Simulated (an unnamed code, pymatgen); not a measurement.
## From a powder pattern to the unit cell

The list is the powder pattern of one crystalline phase, taken with Mo Kα (mean) X-rays, λ = 0.71073 Å. Its formula is Cd2AgMnS4. Its calculated density is 4.50 g/cm³.

The pattern is calculated, not measured: kinematic powder X-ray diffraction, neutral independent atoms without anomalous dispersion, Lorentz-polarisation factor of an unpolarised beam without monochromator (pymatgen; isotropic B of 0.48 Å² (Cd), 0.42 Å² (Ag), 0.61 Å² (Mn) and 0.63 Å² (S)). Listed are lines of intensity 0.1 or more between 0° and 20°.

```
2θ (°)      I
 7.107    0.8
 7.915    3.0
10.006    1.4
12.284  100.0
12.811    2.2
14.169   14.1
14.242    7.0
15.868    1.6
16.250    2.8
17.436    1.0
19.146    1.1
19.201    0.9
```

Q: What are the crystal system, the lattice parameters and the possible space groups?

The lines index on tetragonal axes, where 1/d² = (h² + k²)/a² + l²/c². Least squares over the listed lines gives 1/a² = 0.030113 and 1/c² = 0.007606 Å⁻².

| 2θ (°) | 1/d² obs | hkl | 1/d² calc |
| --- | --- | --- | --- |
| 7.107 | 0.03042 | 002 | 0.03042 |
| 7.915 | 0.03772 | 101 | 0.03772 |
| 10.006 | 0.06022 | 110 | 0.06023 |
| 12.284 | 0.09065 | 112 | 0.09065 |
| 12.811 | 0.09856 | 103 | 0.09856 |
| 14.169 | 0.12045 | 200 | 0.12045 |
| 14.242 | 0.12169 | 004 | 0.12169 |
| 15.868 | 0.15087 | 202 | 0.15087 |
| 16.250 | 0.15818 | 211 | 0.15817 |
| 17.436 | 0.18192 | 114 | 0.18191 |
| 19.146 | 0.21901 | 213 | 0.21901 |
| 19.201 | 0.22025 | 105 | 0.22025 |

Cell: a = 5.7627 Å, c = 11.4666 Å; volume 380.8 Å³.

All indices obey h+k+l=2n, so the lattice is body-centred (I). The space group sets no further condition on zones or rows. Absences alone leave I4, I-4, I4/m, I422, I4mm, I-4m2, I-42m and I4/mmm; intensities must choose among them.

Z = ρV/(1.6605 M) = 4.50 × 380.8/(1.6605 × 515.89) = 2.00, so Z = 2.

Structure used (Cd2AgMnS4, I-42m (no. 121)):

| site | atom | x | y | z | occupancy |
| --- | --- | --- | --- | --- | --- |
| 4d | Cd/Ag | 1/2 | 0 | 1/4 | 0.75/0.25 |
| 2a | Ag/Cd | 0 | 0 | 0 | 0.5/0.5 |
| 2b | Mn | 1/2 | 1/2 | 0 | 1 |
| 8i | S | 0.7321 | 0.2679 | 0.1161 | 1 |

A made-up structure: cell and coordinates come from a PBE relaxation of a made-up starting structure. For this simulation it was changed by hand, without relaxation: 0.5 of the Ag on site 2 is exchanged with Cd of site 1.

Measured cost of the runs behind these results (MnCd2AgS4), all on 4 threads of Intel Xeon Platinum 8581C at 2.10GHz (Emerald Rapids), shared host:

| program | run | level | atoms | k-mesh | cutoff | wall time |
| --- | --- | --- | --- | --- | --- | --- |
| pymatgen | X-ray powder pattern | – | – | – | – | 1.2 s |
| unnamed code | cell relaxation | PBE, spin-polarised | 8 | 6×6×6 | 420 eV | 1.8 min |

[Logs are printed without paths, hosts, clocks, repeated set-up lines and the standing remarks that a program may print on its own settings, such as how far it seeks lower states.]

[A formula made up here can match a known compound.]
